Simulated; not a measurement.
# How does a perpendicular field change the gap of a stack? MoSi2N4 bilayer, AA'; 1T-PtS2 bilayer, AA; and others

A field along the normal shifts the electron levels of the layers of a stack against each other, which can narrow the gap. How much does it do so in these stacks?

**Method.** Plane waves with PAW datasets (the program's set soft_2), functional as listed. Cell and atoms are relaxed without field and then held; the field is the one outside the slab, along the direction from the lower to the upper layer, with a dipole correction. It raises electron energies on the upper side; 18 Å of vacuum. The vacuum step is the upper level less the lower, without field. Each gap is the smaller of those found on the symmetry path and on the k-mesh.

Results:

| stack | functional | outer atoms apart (Å) | vacuum step (eV) | gap, no field (eV) | largest field (V/Å) | gap there (eV) | mean slope (eV per V/Å) |
| --- | --- | --- | --- | --- | --- | --- | --- |
| MoSi2N4 bilayer, AA' | LDA | 16.8 | 0.00 | 1.97 | 0.3 | 1.39 | −1.94 |
| H-type WS2 bilayer, AA | r2SCAN-D4 | 10.0 | 0.00 | 1.72 | 0.25 | 1.41 | −1.26 |
| 1T-ZnBr2 bilayer, AB | PBE-D3(BJ) | 9.2 | 0.00 | 3.30 | 0.25 | 3.00 | −1.21 |
| 1T-SrBr2 bilayer, AA | PBEsol-D3(BJ) | 9.1 | 0.00 | 4.74 | 0.25 | 4.52 | −0.88 |
| MoSi2As4 bilayer, AB | PBE-D3(BJ) | 22.9 | +0.04 | 0.65 | 0.25 | 0.49 | −0.63 |
| 1T-SnSe2 bilayer, AB | PBE-D3(BJ) | 9.4 | 0.00 | 0.47 | 0.4 | 0.30 | −0.43 |
| 1T-PtS2 bilayer, AA | PBE-D3(BJ) | 7.2 | 0.00 | 0.77 | 0.3 | 0.77 | −0.01 |

**Reading.** The mean slope runs from −1.94 (MoSi2N4 bilayer, AA') to −0.01 eV per V/Å (1T-PtS2 bilayer, AA). The gap changes by under 0.02 eV in 1 of 7. Unscreened, electron energies at the outer atoms would part by the field times their distance, 16.8 eV per V/Å for MoSi2N4 bilayer, AA'; its mean slope is 12 % of that, as the stack screens the field and band edges need not sit on the outer layers.

What the numbers leave out: The change need not be linear, and the largest fields differ between rows. Functionals are mixed. Spin-orbit coupling is left out; slopes are formed before rounding. Magnetic stacks, RPBE runs, gaps under 0.3 eV, affinities under 2.5 eV (where a strong field can spill charge into the vacuum) and elements from Hg on are not in this series. The table is a selection: not every member that was run is listed.

Measured cost of this study's runs, whether or not they are used above, on shared hosts:

| run | level | formula | atoms | k-mesh | cutoff | hardware | runs | wall time |
| --- | --- | --- | --- | --- | --- | --- | --- | --- |
| cell relaxation | LDA | Si2MoN4 | 14 | 12×12×1 | 420 eV | 4 threads of Arm Neoverse V2 | 1 | 92 s |
| SCF, bands and DOS | LDA | Si2MoN4 | 14 | 18×18×1 | 420 eV | 4 threads of Arm Neoverse V2 | 2 | 57 to 60 s each |
| SCF and bands | LDA | Si2MoN4 | 14 | 18×18×1 | 420 eV | 4 threads of Arm Neoverse V2 | 4 | 35 to 36 s each |
| cell relaxation | r2SCAN-D4 | WS2 | 6 | 12×12×1 | 500 eV | 4 threads of Arm Neoverse V2 | 1 | 1.8 min |
| SCF, bands and DOS | r2SCAN-D4 | WS2 | 6 | 18×18×1 | 500 eV | 4 threads of Arm Neoverse V2 | 2 | 37 to 42 s each |
| SCF and bands | r2SCAN-D4 | WS2 | 6 | 18×18×1 | 500 eV | 4 threads of Arm Neoverse V2 | 4 | 30 to 33 s each |
| relaxation of atoms | r2SCAN-D4 | WS2 | 6 | 12×12×1 | 500 eV | 4 threads of Arm Neoverse V2 | 2 | 33 to 35 s each |
| cell relaxation | PBE-D3(BJ) | ZnBr2; SnSe2 | 6 | 12×12×1 | 420 eV | 4 threads of Arm Neoverse V1 | 2 | 77 to 96 s each |
| SCF, bands and DOS | PBE-D3(BJ) | ZnBr2; SnSe2 | 6 | 12×12×1 to 18×18×1 | 420 eV | 4 threads of Arm Neoverse V1 | 3 | 25 to 31 s each |
| SCF and bands | PBE-D3(BJ) | ZnBr2; SnSe2 | 6 | 12×12×1 to 18×18×1 | 420 eV | 4 threads of Arm Neoverse V1 | 14 | 21 to 28 s each |
| relaxation of atoms | PBE-D3(BJ) | ZnBr2 | 6 | 12×12×1 | 420 eV | 4 threads of Arm Neoverse V1 | 2 | 15 s each |
| SCF and bands | PBE, spin-orbit | ZnBr2 | 6 | 12×12×1 | 420 eV | 4 threads of Arm Neoverse V1 | 2 | 78 s each |
| cell relaxation | PBEsol-D3(BJ) | SrBr2 | 6 | 12×12×1 | 420 eV | 4 threads of AMD EPYC 7R13 (Zen 3) | 1 | 70 s |
| SCF, bands and DOS | PBEsol-D3(BJ) | SrBr2 | 6 | 12×12×1 | 420 eV | 4 threads of AMD EPYC 7R13 (Zen 3) | 2 | 22 to 24 s each |
| SCF and bands | PBEsol-D3(BJ) | SrBr2 | 6 | 12×12×1 | 420 eV | 4 threads of AMD EPYC 7R13 (Zen 3) | 4 | 15 to 16 s each |
| SCF and bands | PBE, spin-orbit | SrBr2 | 6 | 12×12×1 | 420 eV | 4 threads of AMD EPYC 7R13 (Zen 3) | 2 | 73 to 74 s each |
| cell relaxation | PBE-D3(BJ) | Si2MoAs4 | 14 | 12×12×1 | 420 eV | 4 threads of Intel Xeon Platinum 8375C at 2.90GHz (Ice Lake) | 1 | 8 min |
| SCF, bands and DOS | PBE-D3(BJ) | Si2MoAs4 | 14 | 18×18×1 | 420 eV | 4 threads of Intel Xeon Platinum 8375C at 2.90GHz (Ice Lake) | 2 | 2 to 2.1 min each |
| SCF and bands | PBE-D3(BJ) | Si2MoAs4 | 14 | 18×18×1 | 420 eV | 4 threads of Intel Xeon Platinum 8375C at 2.90GHz (Ice Lake) | 4 | 82 to 91 s each |
| relaxation of atoms | PBE-D3(BJ) | Si2MoAs4 | 14 | 12×12×1 | 420 eV | 4 threads of Intel Xeon Platinum 8375C at 2.90GHz (Ice Lake) | 2 | 68 to 74 s each |
| SCF and bands | PBE, spin-orbit | Si2MoAs4 | 14 | 12×12×1 | 420 eV | 4 threads of Intel Xeon Platinum 8375C at 2.90GHz (Ice Lake) | 2 | 5.5 to 5.6 min each |
| cell relaxation | PBE-D3(BJ) | PtS2 | 6 | 12×12×1 | 420 eV | 2 threads of Arm Neoverse N1 | 1 | 2.7 min |
| SCF, bands and DOS | PBE-D3(BJ) | PtS2 | 6 | 18×18×1 | 420 eV | 2 threads of Arm Neoverse N1 | 1 | 59 s |
| SCF and bands | PBE-D3(BJ) | PtS2 | 6 | 18×18×1 | 420 eV | 2 threads of Arm Neoverse N1 | 4 | 65 to 68 s each |
